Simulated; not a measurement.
# B on Ca(111): change of the work function, part 3 of 6

Wanted: Δφ(θ) for B/Ca(111), starting from the fcc site.

Plane-wave DFT, PBE, built-in PAW.

So far, work function, upper face (eV): step 2 (the clean slab) 2.95.

### 3. The covered slab, k-mesh 3×3×1, coverage 0.111 ML (continued)

Running mean over 3.222 Å of the planar mean; the ramp of the sawtooth is left out. Table of electron's electrostatic potential energy less the Fermi level by z:

```
z (Å)  electron's electrostatic potential energy less the Fermi level (eV)
    4                                                                 2.99
    5                                                                 2.94
    6                                                                 2.63
    7                                                                 1.04
    8                                                                -2.31
    9                                                                -3.05
   10                                                                -2.89
   11                                                                -2.82
   12                                                                -2.82
   13                                                                -2.86
   14                                                                -2.89
   15                                                                -2.80
   16                                                                -3.05
   17                                                                -3.49
   18                                                                -3.20
   19                                                                -2.93
   20                                                               -0.761
   21                                                                 2.10
   22                                                                 2.78
   23                                                                 2.90
   24                                                                 2.92
   25                                                                 2.93
```

The relaxation took 17 steps and lowered the energy by 2.1 eV; the largest force on the free atoms ends at 0.0048 eV/Å.

The covered face has 2.93 eV, -0.03 eV against the clean one; the bare back face has moved by +0.01 eV, a measure of how thin the slab is. The added atoms end 1.4 Å under the highest substrate atom on average, so this is no overlayer any more.

### 4. The covered slab, k-mesh 5×5×1, coverage 0.25 ML

System of this step: Ca16B (B/Ca(111)). The cell holds 17 atoms: 16 Ca and 1 B. Cell: a = 7.891 Å, b = 7.891 Å, c = 28.736 Å, α = 90.0°, β = 90.0°, γ = 60.0°. Vacuum lies along c.

Another coverage, to see how the dipoles act on each other as their distance changes.

input.yaml reads:

```yaml
crystal:
  lattice:
    - [7.891311678, 0.0, 0.0]
    - [3.945655839, 6.8340763824, 0.0]
    - [0.0, 0.0, 28.7360512305]
  atoms:
    - { symbol: Ca, position: [0.0, 0.0, 0.3131954327] }
    - { symbol: Ca, position: [0.1666666667, 0.1666666667, 0.4253059825] }
    - { symbol: Ca, position: [0.3333333333, 0.3333333333, 0.5356340962] }
    - { symbol: Ca, position: [0.0, 0.0, 0.643192597] }
    - { symbol: Ca, position: [0.0, 0.5, 0.3131954327] }
    - { symbol: Ca, position: [0.1666666667, 0.6666666667, 0.4253059825] }
    - { symbol: Ca, position: [0.3333333333, 0.8333333333, 0.5356340962] }
    - { symbol: Ca, position: [0.0, 0.5, 0.643192597] }
    - { symbol: Ca, position: [0.5, 0.0, 0.3131954327] }
    - { symbol: Ca, position: [0.6666666667, 0.1666666667, 0.4253059825] }
    - { symbol: Ca, position: [0.8333333333, 0.3333333333, 0.5356340962] }
    - { symbol: Ca, position: [0.5, 0.0, 0.643192597] }
    - { symbol: Ca, position: [0.5, 0.5, 0.3131954327] }
    - { symbol: Ca, position: [0.6666666667, 0.6666666667, 0.4253059825] }
    - { symbol: Ca, position: [0.8333333333, 0.8333333333, 0.5356340962] }
    - { symbol: Ca, position: [0.5, 0.5, 0.643192597] }
    - { symbol: B, position: [0.1666666667, 0.1666666667, 0.6868045673] }
kpoints:
  mp_grid: { grid: [5, 5, 1] }
hamiltonian:
  xc: pbe
scf:
  occupations: { method: fermi_dirac, width: 0.1 }
  convergence: { dr2_threshold: 1.0e-08 }
efield:
  axis: 3
  dipole_correction: true
  ramp_position: 0.97
  ramp_width: 0.06
relax:
  f_tol: 0.02
  max_steps: 60
  constraints: [{ sites: [0, 1, 4, 5, 8, 9, 12, 13] }]
output:
  bader: true
  dos: { projected: true, e_range: [-8, 4] }
  write_potential: true
  write_density: true
  volumetric_format: npy
  elf: true
```

Launch:

```bash
$ dft run input.yaml --threads 4 --pin off --max-ram 12288MiB --backend cpu --events-out ev --progress --plain --runs-dir out
```

Numbers of over 12 decimals in the logs are rounded to 6 here.

What it wrote:

```text
[...]
Crystal: 17 atoms, lattice volume = 1549.730 Å³
Basis set: ecut = 420 eV, 30307 PW (Γ), exchange–correlation on 108×108×400 points (8 copies of the dense FFT grid, shifted against one another)
Bands: 99, of which v1, the nominal top of the filled ones, is band 82 counted from 1 (81 counted from 0)
Symmetry: 6 space group operations
[...]
k-points: 5 of 25 (time reversal used)
[...]
SCF iter   1: F=—  HF=-29220.271356 eV  |F-HF|=—  |Δ(HF+E_count)|=         —  Δρ=4.66e-3  dr2=5.77e0  ethr=1.77e-3  p=-0.229 e·Å  D=-2.68e-2 V/Å  ΔV_dip=0.77 eV  dr2_dipole=6.80e-1  V_vac-E_F(+/−)=3.69/2.92 eV  ⟨swp⟩=15.6  Hψ=2966  notcnv=0
[...]
SCF iter   9: F=-29220.096115 eV  HF=-29220.096115 eV  |F-HF|=3.38e-8  |Δ(HF+E_count)|=   8.76e-8  Δρ=6.12e-7  dr2=8.41e-9  ethr=6.13e-12  p=-0.207 e·Å  D=-2.42e-2 V/Å  ΔV_dip=0.70 eV  dr2_dipole=6.25e-10  V_vac-E_F(+/−)=3.66/2.96 eV  ⟨swp⟩=11.8  Hψ=4477  notcnv=0
SCF 1 converged in 9 iterations: F = -29220.096115 eV  dr2 = 8.41e-9
[...]
relax step   1: F+E_penalty+E_count = -29220.09611502 eV  Δ(F+E_penalty+E_count) = +0.000e0 eV  max|allowed force component| = 5.457e-1 eV/Å  Δτ_max = 0.0000 Å  (9 SCF iters, accepted)
[...]
SCF iter  10: F=-29220.170404 eV  HF=-29220.170404 eV  |F-HF|=2.36e-9  |Δ(HF+E_count)|=   1.07e-8  Δρ=2.77e-7  dr2=4.44e-9  ethr=6.13e-12  p=-0.178 e·Å  D=-2.08e-2 V/Å  ΔV_dip=0.60 eV  dr2_dipole=8.36e-10  V_vac-E_F(+/−)=3.56/2.97 eV  ⟨swp⟩=11.8  Hψ=3833  notcnv=0
SCF 2 converged in 10 iterations: F = -29220.170404 eV  dr2 = 4.44e-9
relax step   2: F+E_penalty+E_count = -29220.17040408 eV  Δ(F+E_penalty+E_count) = -7.429e-2 eV  max|allowed force component| = 1.106e-1 eV/Å  Δτ_max = 0.1650 Å  (10 SCF iters, accepted)
[...]
SCF iter   9: F=-29220.198797 eV  HF=-29220.198797 eV  |F-HF|=1.59e-8  |Δ(HF+E_count)|=   3.31e-9  Δρ=4.51e-7  dr2=6.91e-9  ethr=6.13e-12  p=-0.135 e·Å  D=-1.58e-2 V/Å  ΔV_dip=0.45 eV  dr2_dipole=1.79e-10  V_vac-E_F(+/−)=3.43/2.97 eV  ⟨swp⟩=10.0  Hψ=4116  notcnv=0
SCF 3 converged in 9 iterations: F = -29220.198797 eV  dr2 = 6.91e-9
relax step   3: F+E_penalty+E_count = -29220.19879744 eV  Δ(F+E_penalty+E_count) = -2.839e-2 eV  max|allowed force component| = 1.456e-1 eV/Å  Δτ_max = 0.1961 Å  (9 SCF iters, accepted)
[... from here on, the SCF cycles and remarks between the steps are left out ...]
relax step   4: F+E_penalty+E_count = -29220.22331031 eV  Δ(F+E_penalty+E_count) = -2.451e-2 eV  max|allowed force component| = 1.745e-1 eV/Å  Δτ_max = 0.1950 Å  (9 SCF iters, accepted)
relax step   5: F+E_penalty+E_count = -29220.26957302 eV  Δ(F+E_penalty+E_count) = -4.626e-2 eV  max|allowed force component| = 3.210e-1 eV/Å  Δτ_max = 0.1958 Å  (10 SCF iters, accepted)
relax step   6: F+E_penalty+E_count = -29220.35690405 eV  Δ(F+E_penalty+E_count) = -8.733e-2 eV  max|allowed force component| = 5.348e-1 eV/Å  Δτ_max = 0.1906 Å  (9 SCF iters, accepted)
relax step   7: F+E_penalty+E_count = -29220.50375898 eV  Δ(F+E_penalty+E_count) = -1.469e-1 eV  max|allowed force component| = 8.121e-1 eV/Å  Δτ_max = 0.1950 Å  (9 SCF iters, accepted)
relax step   8: F+E_penalty+E_count = -29220.71727768 eV  Δ(F+E_penalty+E_count) = -2.135e-1 eV  max|allowed force component| = 1.099e0 eV/Å  Δτ_max = 0.1951 Å  (9 SCF iters, accepted)
relax step   9: F+E_penalty+E_count = -29220.99382520 eV  Δ(F+E_penalty+E_count) = -2.765e-1 eV  max|allowed force component| = 1.329e0 eV/Å  Δτ_max = 0.1950 Å  (9 SCF iters, accepted)
relax step  10: F+E_penalty+E_count = -29221.31411202 eV  Δ(F+E_penalty+E_count) = -3.203e-1 eV  max|allowed force component| = 1.426e0 eV/Å  Δτ_max = 0.1945 Å  (9 SCF iters, accepted)
relax step  11: F+E_penalty+E_count = -29221.65694785 eV  Δ(F+E_penalty+E_count) = -3.428e-1 eV  max|allowed force component| = 1.331e0 eV/Å  Δτ_max = 0.1943 Å  (9 SCF iters, accepted)
relax step  12: F+E_penalty+E_count = -29221.96789241 eV  Δ(F+E_penalty+E_count) = -3.109e-1 eV  max|allowed force component| = 1.039e0 eV/Å  Δτ_max = 0.1954 Å  (9 SCF iters, accepted)
relax step  13: F+E_penalty+E_count = -29222.16897835 eV  Δ(F+E_penalty+E_count) = -2.011e-1 eV  max|allowed force component| = 5.338e-1 eV/Å  Δτ_max = 0.1949 Å  (10 SCF iters, accepted)
relax step  14: F+E_penalty+E_count = -29222.24557653 eV  Δ(F+E_penalty+E_count) = -7.660e-2 eV  max|allowed force component| = 6.810e-2 eV/Å  Δτ_max = 0.1911 Å  (10 SCF iters, accepted)
relax step  15: F+E_penalty+E_count = -29222.27110871 eV  Δ(F+E_penalty+E_count) = -2.553e-2 eV  max|allowed force component| = 2.062e-2 eV/Å  Δτ_max = 0.1349 Å  (10 SCF iters, accepted)
relax step  16: F+E_penalty+E_count = -29222.27236809 eV  Δ(F+E_penalty+E_count) = -1.259e-3 eV  max|allowed force component| = 1.006e-2 eV/Å  Δτ_max = 0.0278 Å  (9 SCF iters, accepted)
relax step  17: F+E_penalty+E_count = -29222.27231221 eV  Δ(F+E_penalty+E_count) = +5.588e-5 eV  max|allowed force component| = 2.470e-2 eV/Å  Δτ_max = 0.0223 Å  (9 SCF iters, rejected (line search))
SCF iter   1: F=—  HF=-29222.273021 eV  |F-HF|=—  |Δ(HF+E_count)|=         —  Δρ=1.98e-4  dr2=6.97e-3  ethr=4.38e-5  p=0.039 e·Å  D=4.52e-3 V/Å  ΔV_dip=-0.13 eV  dr2_dipole=1.10e-3  V_vac-E_F(+/−)=2.88/3.01 eV  ⟨swp⟩=2.0  Hψ=785  notcnv=0
[...]
SCF iter   7: F=-29222.272550 eV  HF=-29222.272550 eV  |F-HF|=4.56e-9  |Δ(HF+E_count)|=   1.16e-8  Δρ=4.77e-7  dr2=9.82e-9  ethr=6.13e-12  p=0.039 e·Å  D=4.59e-3 V/Å  ΔV_dip=-0.13 eV  dr2_dipole=2.51e-9  V_vac-E_F(+/−)=2.87/3.01 eV  ⟨swp⟩=11.0  Hψ=3629  notcnv=0
SCF 18 converged in 7 iterations: F = -29222.272550 eV  dr2 = 9.82e-9
relax step  18: F+E_penalty+E_count = -29222.27254954 eV  Δ(F+E_penalty+E_count) = -1.815e-4 eV  max|allowed force component| = 3.464e-3 eV/Å  Δτ_max = 0.0108 Å  (7 SCF iters, accepted)
[...]
SCF converged after 7 iterations
Free energy (F): -29222.272550 eV
[...]
Internal energy: -29221.577664 eV  (E = F + TS)
E sigma→0 (E₀):  -29221.925107 eV
Entropy (-TS):   -0.694885 eV (-40.876 meV/atom)
Fermi energy:    0.646719 eV
Dipole field:    D = 0.004611 V/Å  (p = 0.039492 e·Å, saw-weighted, corrected)
Work function:   Φ+ = 2.8740 eV   Φ− = 3.0065 eV
[...]
--- Forces (eV/Å), atoms counted from 1 ---
  atom   1  Ca    -0.00326990    -0.00188788     0.09955355
  atom   2  Ca     0.00000000    -0.00000000    -0.13833053
  atom   3  Ca    -0.00261145    -0.00150772     0.00003079
  atom   4  Ca    -0.00188080    -0.00108588     0.00063849
  atom   5  Ca     0.00000000     0.00377575     0.09955355
  atom   6  Ca     0.00825873    -0.00476818    -0.08940829
  atom   7  Ca     0.00000000     0.00301544     0.00003079
  atom   8  Ca    -0.00000000     0.00217176     0.00063849
  atom   9  Ca     0.00326990    -0.00188788     0.09955355
  atom  10  Ca     0.00000000     0.00953636    -0.08940829
  atom  11  Ca     0.00261145    -0.00150772     0.00003079
  atom  12  Ca     0.00188080    -0.00108588     0.00063849
  atom  13  Ca     0.00000000    -0.00000000     0.10949216
  atom  14  Ca    -0.00825873    -0.00476818    -0.08940829
  atom  15  Ca     0.00000000     0.00000000     0.00068339
  atom  16  Ca     0.00000000    -0.00000000    -0.00082933
  atom  17  B      0.00000000     0.00000000    -0.00346433
  max |Σ_I F_I| component: 5.01e-6 eV/Å
--- Band table (eV; the first three rows and the last of 5) ---
  k-point 0: bands = [... 78 lower, 0.1693, 0.1693, 0.4157, 0.5604, 0.5604, 0.6004, 0.7672, 0.9598, ... 13 higher]
  k-point 1: bands = [... 78 lower, 0.3556, 0.3722, 0.5573, 0.6063, 0.6431, 0.7346, 0.8143, 0.9658, ... 13 higher]
  k-point 2: bands = [... 78 lower, 0.2501, 0.5333, 0.5511, 0.7856, 0.8123, 0.9000, 0.9218, 0.9579, ... 13 higher]
  k-point 4: bands = [... 78 lower, 0.2203, 0.4247, 0.6677, 0.7419, 0.8183, 0.8456, 0.8858, 0.9920, ... 13 higher]
--- Relaxed structure (18 steps of the walk, 17 accepted, 0 SCFs on fresh bases) ---
  F+E_penalty+E_count = -29222.27254954 eV   max|allowed force component| = 3.464e-3 eV/Å
  atoms:
    - { symbol: Ca, position: [-1.7959490104491818e-17, -1.795949010449182e-17, 0.313195] }
    - { symbol: Ca, position: [0.166667, 0.166667, 0.425306] }
    - { symbol: Ca, position: [0.327163, 0.327163, 0.539120] }
    - { symbol: Ca, position: [0.00421237, 0.00421237, 0.641766] }
    - { symbol: Ca, position: [-2.7755575615628914e-17, 0.5, 0.313195] }
    - { symbol: Ca, position: [0.166667, 0.666667, 0.425306] }
    - { symbol: Ca, position: [0.327163, 0.845674, 0.539120] }
    - { symbol: Ca, position: [0.00421237, 0.491575, 0.641766] }
    - { symbol: Ca, position: [0.5, -1.795949010449182e-17, 0.313195] }
    - { symbol: Ca, position: [0.666667, 0.166667, 0.425306] }
    - { symbol: Ca, position: [0.845674, 0.327163, 0.539120] }
    - { symbol: Ca, position: [0.491575, 0.00421237, 0.641766] }
    - { symbol: Ca, position: [0.5, 0.5, 0.313195] }
    - { symbol: Ca, position: [0.666667, 0.666667, 0.425306] }
    - { symbol: Ca, position: [0.833333, 0.833333, 0.534505] }
    - { symbol: Ca, position: [0.5, 0.5, 0.644971] }
    - { symbol: B, position: [0.166667, 0.166667, 0.593846] }
--- Bader charges: 17 sites ---
  site symbol  charge [e]  shift [e] shared [e]
     0     Ca     -0.0953     0.0000    -0.0953
     1     Ca     -0.0842     0.0000    -0.0842
     2     Ca      0.8367     0.0001     0.8367
     3     Ca      0.6926     0.0001     0.6926
     4     Ca     -0.0953     0.0000    -0.0953
     5     Ca      0.0120     0.0000     0.0081
     6     Ca      0.8367     0.0001     0.8367
     7     Ca      0.6926     0.0001     0.6926
     8     Ca     -0.0953     0.0000    -0.0953
     9     Ca      0.0121     0.0000     0.0081
    10     Ca      0.8367     0.0001     0.8367
    11     Ca      0.6926     0.0001     0.6926
    12     Ca     -0.0276     0.0000    -0.0467
    13     Ca      0.0121     0.0000     0.0081
    14     Ca     -0.5312     0.0000    -0.5312
    15     Ca     -0.8030     0.0000    -0.8030
    16      B     -2.8611     0.0005    -2.8611
  maxima off the nuclei: 1, with 0.0311 electrons
  on the straight line to a nucleus their density falls by 1.2e-4 of itself; PAW files or a low cutoff
  can make one that falls by little (a run on other files and one at a higher cutoff tell): if they did, read the shared
  charge, to which what the maxima have on the atom's side is counted
  estimated error of the sums over rays = 6.7e-4 e
```

The job ended after 7.1 min (4 threads of Arm Neoverse V1, shared host; peak memory 3.3 GiB; 27 min of CPU time).

The steps of the relaxation:

```
step  energy less that of the first step (eV)  largest force component (eV/Å)
   1                                   0.0000                          0.5457
   2                                  -0.0743                          0.1106
   3                                  -0.1027                          0.1456
   4                                  -0.1272                          0.1745
   5                                  -0.1735                          0.3210
   6                                  -0.2608                          0.5348
   7                                  -0.4076                          0.8121
   8                                  -0.6212                          1.0991
   9                                  -0.8977                          1.3286
  10                                  -1.2180                          1.4257
  11                                  -1.5608                          1.3311
  12                                  -1.8718                          1.0394
  13                                  -2.0729                          0.5338
  14                                  -2.1495                          0.0681
  15                                  -2.1750                          0.0206
  16                                  -2.1763                          0.0101
  17                                  -2.1762                          0.0247
  18                                  -2.1764                          0.0035
```

Relaxation step 17 was tried and not accepted.

Forces are held to the 6 operations that the run works with; a distortion that breaks them can't arise in this run.

The atoms that moved most (Å):

```
atom      dx      dy      dz  length
 B17   0.000   0.000  -2.671   2.671
 Ca3  -0.073  -0.042   0.100   0.131
Ca11   0.073  -0.042   0.100   0.131
 Ca7   0.000   0.084   0.100   0.131
 Ca4   0.050   0.029  -0.041   0.071
Ca12  -0.050   0.029  -0.041   0.071
 Ca8   0.000  -0.058  -0.041   0.071
Ca16   0.000   0.000   0.051   0.051
```

Final coordinates:

```xyz
17
Lattice="7.8913 0.0000 0.0000 3.9457 6.8341 0.0000 0.0000 0.0000 28.7361" Properties=species:S:1:pos:R:3
Ca    0.0000    0.0000    9.0000
Ca    1.9728    1.1390   12.2216
Ca    3.8726    2.2359   15.4922
Ca    0.0499    0.0288   18.4418
Ca    1.9728    3.4170    9.0000
Ca    3.9457    4.5561   12.2216
Ca    5.9185    5.7794   15.4922
Ca    1.9728    3.3595   18.4418
Ca    3.9457    0.0000    9.0000
Ca    5.9185    1.1390   12.2216
Ca    7.9644    2.2359   15.4922
Ca    3.8958    0.0288   18.4418
Ca    5.9185    3.4170    9.0000
Ca    7.8913    4.5561   12.2216
Ca    9.8641    5.6951   15.3596
Ca    5.9185    3.4170   18.5339
B     1.9728    1.1390   17.0648
```

This step gave:

```yaml
energy_at_zero_smearing: -29221.9251 eV
work_function_upper_face: 2.874 eV
work_function_lower_face: 3.007 eV
dipole_along_the_normal: 0.03949 e·Å
step_between_the_vacuum_levels: -0.1325 eV
```

The density of states has structure finer than the step of the table below, so its rows give means over 0.25 eV, whole bins alone (the curve runs from -8 to 0.51 eV). Peaks (eV: height): -5.650: 60.2, -2.740: 32.2, -0.540: 29.8, -0.420: 54.0, 0.240: 66.9, 0.330: 50.1, 0.420: 44.4.

Density of states against energy, zero at the Fermi level; means over each step:

```
energy (eV)  density of states (states/eV a cell)
      -6.00                                     0
      -5.75                                  9.97
      -5.50                                 0.602
      -5.25                                     0
      -5.00                                     0
      -4.75                                     0
      -4.50                                     0
      -4.25                                     0
      -4.00                                     0
      -3.75                                0.0988
      -3.50                                  2.10
      -3.25                                  2.75
      -3.00                                  3.45
      -2.75                                  7.39
      -2.50                                  4.21
      -2.25                                  6.98
      -2.00                                  7.21
      -1.75                                  11.3
      -1.50                                  9.38
      -1.25                                  12.0
      -1.00                                  12.8
      -0.75                                  8.68
      -0.50                                  19.6
      -0.25                                  12.7
       0.00                                  21.4
       0.25                                  27.2
```

Projected DOS per atom over height of the atomic layer and energy from the Fermi level. Layers: Ca4 Ca4 Ca4 B Ca4 from below.

Values in states/eV, 22 rows by 5 columns, each cell a mean:
```
0.2 0.1 0.3 1.1 0.4
0.2 0.2 0.3 1.4 0.3
0.7 0.6 0.4 2.0 0.4
0.5 0.4 0.4 1.3 0.4
0.6 0.7 0.4 1.5 0.4
0.6 0.5 0.5 2.4 0.5
0.4 0.4 0.3 0.6 0.3
0.4 0.3 0.3 0.5 0.4
0.3 0.3 0.4 0.4 0.3
0.2 0.3 0.2 0.1 0.0
0.1 0.2 0.0 0.0 0.0
0.0 0.0 0.0 0.0 0.0
0.0 0.0 0.0 0.0 0.0
0.0 0.0 0.0 0.0 0.0
0.0 0.0 0.0 0.0 0.0
0.0 0.0 0.1 2.8 0.1
0.0 0.0 0.0 0.8 0.0
0.0 0.0 0.0 0.0 0.0
0.0 0.0 0.0 0.0 0.0
0.0 0.0 0.0 0.0 0.0
0.0 0.0 0.0 0.0 0.0
0.0 0.0 0.0 0.0 0.0
```
Columns: height of the atomic layer (Å) from 9 to 18.5 (not evenly spaced); rows upwards: energy from the Fermi level (eV) from -7.96 to 0.445.

ELF in the ca plane at fractional y = 0.167, with atoms of Ca and B within 0.2 Å of it. It is the smooth field of the valence electrons, not physical close to the nuclei.

Ten even steps from '0' (0.00) to '9' (0.85), each cell a mean:
```
01110246532124564101111464111100122110000000
01110146654446664101210132012100122210000000
00100245532123564101100121001000233210000000
11011354211111255310001232100012444310000000
43233542036752125532224555432345665321000000
77666531279996114655567777777778875321000000
98877630399998214667778888888999875421000000
88776630289998214666677788888888875321000000
65445541159984125544345666654567765321000000
21112443113321145421012344211123554311000000
00101245310012455200000121001001243210000000
01110146653345664101110121011100123210000000
01110146643345664101211243111100122110000000
00001255311012454100112576311000122100000000
21112453113421134210126899742111222100000000
65445541158984114322468888986544432100000000
88776631289998213434689623898776542100000000
88877630399998203445789402798876542100000000
76666641279996113433589756887655432100000000
43233542026752024311248999864323332100000000
11111354201101244100014788521001222100000000
```
Columns run along c (16.0 Å, from fractional 0.29 to 0.84 of the cell), rows up along a (7.9 Å). Atoms in or near the plane, at fractional coordinates: Ca at (0.43, 0.17), Ca at (0.43, 0.67), B at (0.59, 0.17).

[end of part 3 of 6]

[Logs are printed without paths, hosts, clocks, repeated set-up lines and the standing remarks that a program may print on its own settings, such as how far it seeks lower states.]

[Hosts, paths, dates, database ids (printed as entryN), source tags and the programs' standing remarks are cut or masked in the printed files.]

[Maps of the electrostatic potential energy from the program leave out the sawtooth potential of an applied field or a dipole correction, so their vacuum need not be flat; planar profiles and work functions include it.]

[The density of states shown here was stored with 400 of the rows of the run's finer table, so its peaks can read low, often by over a quarter, or be missed, and its means over a window can be off by a tenth or more.]
